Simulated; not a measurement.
# AsAu3 (model cell, started as anti-ReO3 type), mode at q = (0, 0, -0.5) of 84.2i cm⁻¹, pattern of space group no. 63: energy from the parent against largest atomic shift, fitted and tested on a withheld row

System: AsAu3 (model cell, started as anti-ReO3 type), mode at q = (0, 0, -0.5) of 84.2i cm⁻¹, pattern of space group no. 63, 2 As and 6 Au in the cell. Cell as run: a = 4.854, b = 4.854, c = 9.708 Å, angles 90.0, 90.0, 90.0°, 8 atoms. From the study “AsAu3 (model cell, started as anti-ReO3 type): a soft mode frozen in”.

Method: DFT PBEsol, scalar-relativistic, plane waves, PAW. Settings shared by all rows: cutoff 420 eV. Each path keeps the symmetry of its pattern, so a lower phase may lie along a pattern not tried. The volume moved by more than a tenth on the k mesh of the start, so the energy gain is rough. Spin-orbit coupling is left out, which can matter for the heavy elements here. The starting cell was built on a prototype and not taken from a measurement, so the phase need not exist.

Computed values, one withheld:

```
largest atomic shift (Å)  energy from the parent (meV/atom)
                       0                               0.00
                    0.04                              -1.44
                    0.08                              -5.65
                    0.14                             -16.47
                    0.22                             -36.81
                    0.32                                  ?
                    0.45                             -93.54
                     0.6                             -77.77
```

Q: Choose a law, fit it, and give the withheld energy from the parent (largest atomic shift = 0.32 Å).

**Law.** Measured from the parent, where it is zero, the energy is expanded in even powers of the amplitude, as for a mode whose two signs are alike. In symbols, E = c2 u² + c4 u⁴ + c6 u⁶, with energy from the parent in meV/atom.

**Fit.** Least squares on 6 rows gives c2 = -871.503, c4 = 2282.88 and c6 = -1283.7.

```
largest atomic shift (Å)  computed      fit  computed − fit
                    0.04     -1.44   -1.389          -0.051
                    0.08     -5.65   -5.484          -0.166
                    0.14    -16.47  -16.214          -0.256
                    0.22    -36.81  -36.979           0.169
                    0.45    -93.54  -93.527          -0.013
                     0.6    -77.77  -77.772           0.002
```

The quadratic term is negative, so the parent is unstable along this mode; the fit's minimum lies at u = 0.489 Å, 95.4 meV/atom down.

**Prediction.** At largest atomic shift = 0.32 Å the law predicts -66.683 meV/atom. The computed value is -65.56 meV/atom, 1.123 above the prediction (1.7 % of it). The row lies between fitted rows, so this is an interpolation. The miss is 7.8 times the rms residual of the fit, 0.144.

Measured cost of this study's runs, whether or not they are used above (PBEsol, AsAu3, cutoff 420 eV), all on 4 threads of Arm Neoverse V1, shared host:

| run | atoms | k-mesh | q-mesh | runs | wall time |
| --- | --- | --- | --- | --- | --- |
| SCF | 4 | 4×4×4 | – | 1 | 1.6 s |
| cell relaxation | 4 | 8×8×8 | – | 1 | 33 s |
| cell relaxation | 4 | 6×6×6 | – | 5 | 3.7 s to 2.3 min each |
| DFPT phonons | 4 | 6×6×6 | – | 1 | 94 s |
| DFPT phonons | 4 | 6×6×6 | 2×2×2 | 1 | 2.6 min |
| SCF | 4 | 6×6×6 | – | 24 | 1.8 to 9.6 s each |
| cell relaxation | 4 | 10×10×8 | – | 1 | 56 s |
| DFPT phonons | 4 | 10×10×8 | – | 1 | 2.7 min |
| cell relaxation | 4 | 12×12×12 | – | 1 | 2.1 min |
| DFPT phonons | 4 | 12×12×12 | – | 1 | 15 min |
| cell relaxation | 4 | 10×10×10 | – | 1 | 3.4 min |
| DFPT phonons | 4 | 10×10×10 | – | 1 | 5 min |
| SCF | 8 | 6×6×4 | – | 8 | 8 to 12 s each |

[Logs are printed without paths, hosts, clocks, repeated set-up lines and the standing remarks that a program may print on its own settings, such as how far it seeks lower states.]

[Hosts, paths, dates, database ids (printed as entryN), source tags and the programs' standing remarks are cut or masked in the printed files.]
